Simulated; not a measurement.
Records of electronic-structure calculations.

```
A hypothetical structure for TlAsPb3
1.0
     5.62640    0.00000    0.00000
     0.00000    5.62640    0.00000
     0.00000    0.00000    5.62640
Pb Tl As
3 1 1
Direct
  0.00000 0.50000 0.50000
  0.50000 0.00000 0.50000
  0.50000 0.50000 0.00000
  0.00000 0.00000 0.00000
  0.50000 0.50000 0.50000
# method: DFT, r2SCAN, plane-wave PAW, files of the set soft_1, scalar-relativistic, no spin, cell and ions relaxed at zero pressure; PAW set soft_1 (and 1 further level or step)
# program: unnamed code
# settings of one run: cutoff 500 eV, 6×6×6 k-mesh, Fermi-Dirac occupations, smearing width 0.05 eV, PAW set soft 1
# cost: 2 runs, 39 s in all on 4 threads of Arm Neoverse V2, shared host (the runs of this entry)
# notes: Bands cross the Fermi level, so it is a metal or semimetal at this level. Spin-orbit coupling is left out, which can matter for elements this heavy.
# space group, relaxed: Pm-3m
# conventional cell: a = 5.626, b = 5.626, c = 5.626 Å; α = 90.0°, β = 90.0°, γ = 90.0°
# volume per atom: 35.62 Å³ (guess 24.79)
```

[Logs are printed without paths, hosts, clocks, repeated set-up lines and the standing remarks that a program may print on its own settings, such as how far it seeks lower states.]

[Hosts, paths, dates, database ids (printed as entryN), source tags and the programs' standing remarks are cut or masked in the printed files.]
